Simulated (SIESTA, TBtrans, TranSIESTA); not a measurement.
**Green-function transport: Sn chain with one Pt atom in line (relaxed at zero bias, lead layers held)**

How does Sn chain with one Pt atom in line (relaxed at zero bias, lead layers held) carry current as the voltage rises? The current runs along the third cell vector; the first and last atoms are layers of the leads.

Method: PBE, numerical atomic orbitals (DZP), PseudoDojo norm-conserving files converted to PSML; Green functions with half-infinite leads, in the first sound run; inputs show where later runs differ, in SIESTA 5.4.2, TranSIESTA 5.4.2 and TBtrans 5.4.2.

### Step 1. Set-up

The cell holds 11 atoms: 10 Sn and 1 Pt. Cell: a = 9.000 Å, b = 9.000 Å, c = 29.842 Å, α = 90.0°, β = 90.0°, γ = 90.0°. Regions: left electrode layer, 3 atoms (3 Sn); scattering region, 5 atoms (4 Sn and 1 Pt); right electrode layer, 3 atoms (3 Sn). Vacuum lies along a and b. The structure's axis is c.

### Step 2. Relaxing the channel

Contact distances set the coupling to the leads, so they are relaxed before any transport step; the lead layers are held so that they stay copies of the electrode cell.

The input, RELAX.fdf:

```
SystemLabel RELAX
NumberOfAtoms 11
NumberOfSpecies 2
%block ChemicalSpeciesLabel
  1 50 Sn
  2 78 Pt
%endblock ChemicalSpeciesLabel
LatticeConstant 1.0 Ang
%block LatticeVectors
  9.000000 0.000000 0.000000
  0.000000 9.000000 0.000000
  0.000000 0.000000 29.842400
%endblock LatticeVectors
AtomicCoordinatesFormat Ang
%block AtomicCoordinatesAndAtomicSpecies
  4.500000 4.500000 1.375000 1
  4.500000 4.500000 4.125000 1
  4.500000 4.500000 6.875000 1
  4.500000 4.500000 9.625000 1
  4.500000 4.500000 12.375000 1
  4.500000 4.500000 14.921200 2
  4.500000 4.500000 17.467400 1
  4.500000 4.500000 20.217400 1
  4.500000 4.500000 22.967400 1
  4.500000 4.500000 25.717400 1
  4.500000 4.500000 28.467400 1
%endblock AtomicCoordinatesAndAtomicSpecies
XC.Functional GGA
XC.Authors PBE
PAO.BasisSize DZP
PAO.EnergyShift 0.01 Ry
PAO.SplitNorm 0.15
Mesh.Cutoff 300 Ry
ElectronicTemperature 800 K
Spin non-polarized
MaxSCFIterations 100
SCF.MustConverge false
SCF.DM.Tolerance 0.0002
SCF.H.Tolerance 0.002 eV
SCF.Mixer.Method Pulay
SCF.Mixer.Weight 0.1
SCF.Mixer.History 10
WriteMullikenPop 1
%block kgrid.MonkhorstPack
  1 0 0 0.0
  0 1 0 0.0
  0 0 4 0.0
%endblock kgrid.MonkhorstPack
MD.TypeOfRun Broyden
MD.Steps 40
MD.MaxForceTol 0.05 eV/Ang
MD.MaxDispl 0.15 Ang
Geometry.Must.Converge false
WriteForces true
WriteMDXmol true
%block Geometry.Constraints
  atom [1 -- 3]
  atom [9 -- 11]
%endblock Geometry.Constraints
```

The run is started by

```
$ OMP_NUM_THREADS=1 mpirun -n 4 siesta RELAX.fdf > relax.out
```

Log:

```text
[set-up: chosen lines alone; mixer, timer, moment and ruler lines and repeats of a warning are left out throughout]
                           *  WELCOME TO SIESTA  *
reinit: Reading from file RELAX.fdf
reinit: System Label: RELAX
Semicore shell(s) with 10 electrons included in the valence for Sn
Semicore shell(s) with  8 electrons included in the valence for Pt
%block PAO.Basis                 # Define Basis set
# WARNING: This information might be incomplete!
Sn                    4                    # Species label, number of l-shells
 n=5   0   2                         # n, l, Nzeta
   5.669      4.110
   1.000      1.000
 n=5   1   2                         # n, l, Nzeta
   7.445      5.490
   1.000      1.000
 n=4   2   1                         # n, l, Nzeta
   3.320
   1.000
 n=5   2   1                         # n, l, Nzeta
   7.445
   1.000
Pt                    5                    # Species label, number of l-shells
 n=5   0   1                         # n, l, Nzeta
   2.496
   1.000
 n=6   0   2                         # n, l, Nzeta
   6.393      4.658
   1.000      1.000
 n=5   1   1                         # n, l, Nzeta
   2.949
   1.000
 n=6   1   1                         # n, l, Nzeta
   6.393
   1.000
 n=5   2   2                         # n, l, Nzeta
   4.859      3.270
   1.000      1.000
%endblock PAO.Basis
siesta: System type = chain
initatomlists: Number of atoms, orbitals, and projectors:     11   199   212
redata: Spin configuration                          = none
redata: Mesh Cutoff                                 =   300.0000 Ry
redata: Max. number of SCF Iter                     =      100
Total number of electrons:   158.000000
siesta: k-grid: Number of k-points = 3
  [ 1 -- 3 ]
  [ 9 -- 11 ]
                        Begin Broyden opt. move =      0
Attempting to read DM from file... Failed...
InitMesh: MESH = 96 x 96 x 320 = 2949120
InitMesh: Mesh cutoff (required, used) =   300.000   314.456 Ry
[...]
iscf     Eharris(eV)        E_KS(eV)     FreeEng(eV)     dDmax    Ef(eV) dHmax(eV)
   scf:    1   -24397.960232   -24775.739932   -24775.919814  1.798037 -3.094741 93.837123
   scf:    2   -23734.493261   -24657.931457   -24658.163269  1.886591 -3.398324 72.879797
   scf:    3   -24982.187409   -24954.295712   -24954.510757  0.821332 -3.638632 18.331062
   scf:    4   -24965.812756   -24962.404958   -24962.614089  0.143128 -3.699544 14.294111
   scf:    5   -24968.894874   -24966.110230   -24966.319154  0.076396 -3.760803  8.231656
   scf:    6   -24700.443369   -24885.824385   -24886.143251  1.498516 -3.713045 59.450185
   scf:    7   -24943.166763   -24966.711058   -24966.917592  1.347106 -4.098157  9.147409
   scf:    8   -24967.896289   -24967.340159   -24967.545280  0.016017 -4.121290  7.456437
   scf:    9   -24968.762011   -24968.219952   -24968.420808  0.081548 -4.118643  2.985782
   scf:   10   -24968.305649   -24968.263939   -24968.464696  0.003947 -4.118088  2.673270
   scf:   11   -24967.886093   -24968.115828   -24968.320264  0.053898 -4.108330  4.034529
   scf:   12   -24968.392381   -24968.266566   -24968.469763  0.019163 -4.108232  2.944504
[... 42 or more further cycles, with the geometry moves between them ...]
   scf:    5   -24967.973715   -24968.251679   -24968.452109  0.016838 -4.094965  3.125650
   scf:    6   -24968.420486   -24968.460505   -24968.671619  0.024959 -4.093635  0.324200
   scf:    7   -24968.466261   -24968.465626   -24968.673453  0.002919 -4.094366  0.147391
   scf:    8   -24968.465189   -24968.465444   -24968.673396  0.000517 -4.094508  0.158273
   scf:    9   -24968.465120   -24968.465303   -24968.673638  0.000294 -4.094552  0.116816
   scf:   10   -24968.463972   -24968.464803   -24968.673994  0.001032 -4.094694  0.010382
   scf:   11   -24968.464623   -24968.464884   -24968.673662  0.000619 -4.094998  0.107359
   scf:   12   -24968.464029   -24968.464597   -24968.673998  0.000530 -4.094818  0.006261
   scf:   13   -24968.464580   -24968.464592   -24968.674002  0.000117 -4.094795  0.006113
   scf:   14   -24968.464634   -24968.464613   -24968.674003  0.000019 -4.094807  0.003330
   scf:   15   -24968.464616   -24968.464614   -24968.674003  0.000021 -4.094858  0.003958
   scf:   16   -24968.464677   -24968.464646   -24968.674003  0.000020 -4.094875  0.000065
SCF Convergence by DM+H criterion
max |DM_out - DM_in|         :     0.0000203984
max |H_out - H_in|      (eV) :     0.0000648691
SCF cycle converged after 16 iterations
[...]
siesta: E_KS(eV) =           -24968.4646
[...]
Max    0.028358    constrained
[...]
outcoor: Relaxed atomic coordinates (Ang):
[...]
siesta: Final energy (eV):
siesta:  Band Struct. =   -3411.393877
siesta:       Kinetic =   13809.321692
siesta:       Hartree =   16442.871277
siesta:         Edftu =       0.000000
siesta:       Eso     =       0.000000
siesta:    Ext. field =       0.000000
siesta:         Exch. =   -6260.316227
siesta:         Corr. =    -372.307353
siesta:     Bulk bias =       0.000000
siesta:   Exch.-corr. =   -6632.623581
siesta:  Ion-electron =  -46239.064595
siesta:       Ion-ion =   -2348.969439
siesta:       Ekinion =       0.000000
siesta: D3 dispersion =       0.000000
siesta:         Total =  -24968.464646
siesta:         Fermi =      -4.094875
siesta: Atomic forces (eV/Ang):
siesta:      1    0.000000    0.000000   -0.098765
siesta:      2    0.000000    0.000000   -0.314261
siesta:      3    0.000000   -0.000000    0.526079
siesta:      4    0.000000    0.000000    0.001849
siesta:      5    0.000000    0.000000    0.028351
siesta:      6   -0.000000   -0.000000    0.000018
siesta:      7    0.000000    0.000000   -0.028358
siesta:      8   -0.000000    0.000000   -0.001861
siesta:      9    0.000000    0.000000   -0.526078
siesta:     10   -0.000000   -0.000000    0.314261
siesta:     11   -0.000000   -0.000000    0.098765
siesta: ----------------------------------------
siesta:    Tot    0.000000    0.000000    0.000000
[...]
WARNING: BASIS_ENTHALPY and BASIS_HARRIS_ENTHALPY files are deprecated. They will be removed in future releases.
[...]
Mulliken Atomic Populations:
Atom #   charge [q] valence [e]  Species
     1    -0.001876   14.001876  Sn
     2     0.001736   13.998264  Sn
     3     0.005006   13.994994  Sn
     4    -0.027113   14.027113  Sn
     5     0.164881   13.835119  Sn
     6    -0.285266   18.285266  Pt
     7     0.164881   13.835119  Sn
     8    -0.027113   14.027113  Sn
     9     0.005006   13.994994  Sn
    10     0.001736   13.998264  Sn
    11    -0.001876   14.001876  Sn
--------------------
 Total     0.000000
[...]
Job completed
Job completed
```

The job ended after 55 s (4 MPI ranks of Arm Neoverse V2, shared host; peak memory 1.1 GiB).

Relaxation path:

| step | energy less that of the first step (eV) |
| --- | --- |
| 1 | 0.0000 |
| 2 | -0.0107 |
| 3 | -0.0256 |

The atoms that moved most (Å):

| atom | dx | dy | dz | length |
| --- | --- | --- | --- | --- |
| Sn7 | 0.000 | 0.000 | -0.038 | 0.038 |
| Sn5 | 0.000 | 0.000 | 0.038 | 0.038 |
| Sn4 | 0.000 | 0.000 | 0.034 | 0.034 |
| Sn8 | 0.000 | 0.000 | -0.034 | 0.034 |

The relaxed structure:

```cif
data_structure
_symmetry_space_group_name_H-M 'P 1'
_symmetry_Int_Tables_number 1
_cell_length_a 9.0000
_cell_length_b 9.0000
_cell_length_c 29.8424
_cell_angle_alpha 90.000
_cell_angle_beta 90.000
_cell_angle_gamma 90.000
_cell_volume 2417.23
loop_
_atom_site_label
_atom_site_type_symbol
_atom_site_fract_x
_atom_site_fract_y
_atom_site_fract_z
_atom_site_occupancy
Sn1 Sn 0.50000 0.50000 0.04608 1
Sn2 Sn 0.50000 0.50000 0.13823 1
Sn3 Sn 0.50000 0.50000 0.23038 1
Sn4 Sn 0.50000 0.50000 0.32366 1
Sn5 Sn 0.50000 0.50000 0.41594 1
Pt6 Pt 0.50000 0.50000 0.50000 1
Sn7 Sn 0.50000 0.50000 0.58406 1
Sn8 Sn 0.50000 0.50000 0.67634 1
Sn9 Sn 0.50000 0.50000 0.76962 1
Sn10 Sn 0.50000 0.50000 0.86177 1
Sn11 Sn 0.50000 0.50000 0.95392 1
```

Numbers from this step:

```yaml
free_energy: -24968.6740 eV
fermi_energy: -4.095 eV
orbitals: 199
largest_force_component_on_a_free_atom: 0.02836 eV/Å
geometry_steps: 4
```

The path lists 3 of the run's 4 geometries; the energy of the last one is missing from the table. From the first geometry to the last the energy changes by -0.0302 eV.

### Step 3. Bulk run of the lead

This step: PBE, numerical atomic orbitals (DZP), PseudoDojo norm-conserving files converted to PSML; periodic bulk run (SIESTA 5.4.2).

System of this step: principal layer of the lead. The cell holds 3 atoms: 3 Sn. Its edges and angles: a = 9.000 Å, b = 9.000 Å, c = 8.250 Å, α = 90.0°, β = 90.0°, γ = 90.0°. Vacuum lies along a and b. The structure's axis is c.

The half-infinite leads enter through self-energies, which come from the Hamiltonian of one bulk principal layer. This run also gives the lead's Fermi level, to which the junction is matched.

The input, ELEC.fdf:

```
SystemLabel ELEC
NumberOfAtoms 3
NumberOfSpecies 2
%block ChemicalSpeciesLabel
  1 50 Sn
  2 78 Pt
%endblock ChemicalSpeciesLabel
LatticeConstant 1.0 Ang
%block LatticeVectors
  9.000000 0.000000 0.000000
  0.000000 9.000000 0.000000
  0.000000 0.000000 8.250000
%endblock LatticeVectors
AtomicCoordinatesFormat Ang
%block AtomicCoordinatesAndAtomicSpecies
  4.500000 4.500000 1.375000 1
  4.500000 4.500000 4.125000 1
  4.500000 4.500000 6.875000 1
%endblock AtomicCoordinatesAndAtomicSpecies
XC.Functional GGA
XC.Authors PBE
PAO.BasisSize DZP
PAO.EnergyShift 0.01 Ry
PAO.SplitNorm 0.15
Mesh.Cutoff 300 Ry
ElectronicTemperature 300 K
Spin non-polarized
MaxSCFIterations 200
SCF.MustConverge true
SCF.DM.Tolerance 0.0001
SCF.H.Tolerance 0.001 eV
SCF.Mixer.Method Pulay
SCF.Mixer.Weight 0.1
SCF.Mixer.History 10
WriteMullikenPop 1
%block kgrid.MonkhorstPack
  1 0 0 0.0
  0 1 0 0.0
  0 0 38 0.0
%endblock kgrid.MonkhorstPack
Diag.ParallelOverK true
TS.HS.Save true
TS.DE.Save true
```

The run is started by

```
$ OMP_NUM_THREADS=1 mpirun -n 4 siesta ELEC.fdf > main.lead.out
```

Log:

```text
[set-up: chosen lines alone; mixer, timer, moment and ruler lines and repeats of a warning are left out throughout]
                           *  WELCOME TO SIESTA  *
reinit: Reading from file ELEC.fdf
reinit: System Label: ELEC
Semicore shell(s) with 10 electrons included in the valence for Sn
Semicore shell(s) with  8 electrons included in the valence for Pt
%block PAO.Basis                 # Define Basis set
# WARNING: This information might be incomplete!
Sn                    4                    # Species label, number of l-shells
 n=5   0   2                         # n, l, Nzeta
   5.669      4.110
   1.000      1.000
 n=5   1   2                         # n, l, Nzeta
   7.445      5.490
   1.000      1.000
 n=4   2   1                         # n, l, Nzeta
   3.320
   1.000
 n=5   2   1                         # n, l, Nzeta
   7.445
   1.000
Pt                    5                    # Species label, number of l-shells
 n=5   0   1                         # n, l, Nzeta
   2.496
   1.000
 n=6   0   2                         # n, l, Nzeta
   6.393      4.658
   1.000      1.000
 n=5   1   1                         # n, l, Nzeta
   2.949
   1.000
 n=6   1   1                         # n, l, Nzeta
   6.393
   1.000
 n=5   2   2                         # n, l, Nzeta
   4.859      3.270
   1.000      1.000
%endblock PAO.Basis
siesta: System type = chain
initatomlists: Number of atoms, orbitals, and projectors:      3    54    54
redata: Spin configuration                          = none
redata: Mesh Cutoff                                 =   300.0000 Ry
redata: Max. number of SCF Iter                     =      200
Total number of electrons:    42.000000
siesta: k-grid: Number of k-points = 20
Attempting to read DM from file... Failed...
InitMesh: MESH = 96 x 96 x 90 = 829440
InitMesh: Mesh cutoff (required, used) =   300.000   314.456 Ry
[...]
iscf     Eharris(eV)        E_KS(eV)     FreeEng(eV)     dDmax    Ef(eV) dHmax(eV)
   scf:    1    -6428.347236    -6425.369733    -6425.376214  0.934598 -3.579368  2.905500
   scf:    2    -6425.462225    -6425.416461    -6425.423177  0.012536 -3.653554  2.500256
   scf:    3    -6425.656228    -6425.556677    -6425.563325  0.078789 -4.122097  0.125808
   scf:    4    -6425.550716    -6425.553941    -6425.560860  0.009942 -4.211158  0.330492
   scf:    5    -6425.560163    -6425.557450    -6425.564275  0.013406 -4.061419  0.022212
   scf:    6    -6425.557534    -6425.557495    -6425.564283  0.001087 -4.069147  0.014015
   scf:    7    -6425.557494    -6425.557495    -6425.564286  0.000215 -4.066851  0.000928
mix: Pulay -- inversion failed, > SVD [rank/size] 4 / 6
   scf:    8    -6425.557495    -6425.557495    -6425.564286  0.000009 -4.066824  0.000536
SCF Convergence by DM+H criterion
max |DM_out - DM_in|         :     0.0000090189
max |H_out - H_in|      (eV) :     0.0005361982
SCF cycle converged after 8 iterations
[...]
siesta: E_KS(eV) =            -6425.5575
[...]
Max    0.000000    constrained
[...]
siesta: Final energy (eV):
siesta:  Band Struct. =    -845.888632
siesta:       Kinetic =    3835.813000
siesta:       Hartree =    4138.476785
siesta:         Edftu =       0.000000
siesta:       Eso     =       0.000000
siesta:    Ext. field =       0.000000
siesta:         Exch. =   -1695.555005
siesta:         Corr. =    -100.317922
siesta:     Bulk bias =       0.000000
siesta:   Exch.-corr. =   -1795.872928
siesta:  Ion-electron =  -11937.314760
siesta:       Ion-ion =    -666.659592
siesta:       Ekinion =       0.000000
siesta: D3 dispersion =       0.000000
siesta:         Total =   -6425.557495
siesta:         Fermi =      -4.066824
[...]
WARNING: BASIS_ENTHALPY and BASIS_HARRIS_ENTHALPY files are deprecated. They will be removed in future releases.
[...]
Mulliken Atomic Populations:
Atom #   charge [q] valence [e]  Species
     1    -0.000000   14.000000  Sn
     2     0.000000   14.000000  Sn
     3     0.000000   14.000000  Sn
--------------------
 Total    -0.000000
[...]
Job completed
Job completed
```

Run time: 3.8 s. Hardware: 4 MPI ranks; peak memory 0.78 GiB.

Numbers from this step:

```yaml
free_energy: -6425.5643 eV
fermi_energy: -4.067 eV
orbitals: 54
largest_coupling_past_the_next_principal_layer: 0 eV
```

SIESTA lists orbital radii in bohr. The longest on the lead's atoms, 7.45 bohr, is 3.94 Å, so two such orbitals overlap up to 7.88 Å; the nearest atoms of layers two apart are 11.00 Å apart. The projectors of the pseudopotentials let the Hamiltonian reach a little farther than the overlap.

A principal layer may touch only the next one. The stored Hamiltonian has no element past the next layer.

[end of part 1 of 6]

[Logs are printed without paths, hosts, clocks, repeated set-up lines and the standing remarks that a program may print on its own settings, such as how far it seeks lower states.]

[Hosts, paths, dates, database ids (printed as entryN), source tags and the programs' standing remarks are cut or masked in the printed files.]

[The hand estimate by Mott's formula is printed only where it lies within 25 % of the full integral.]
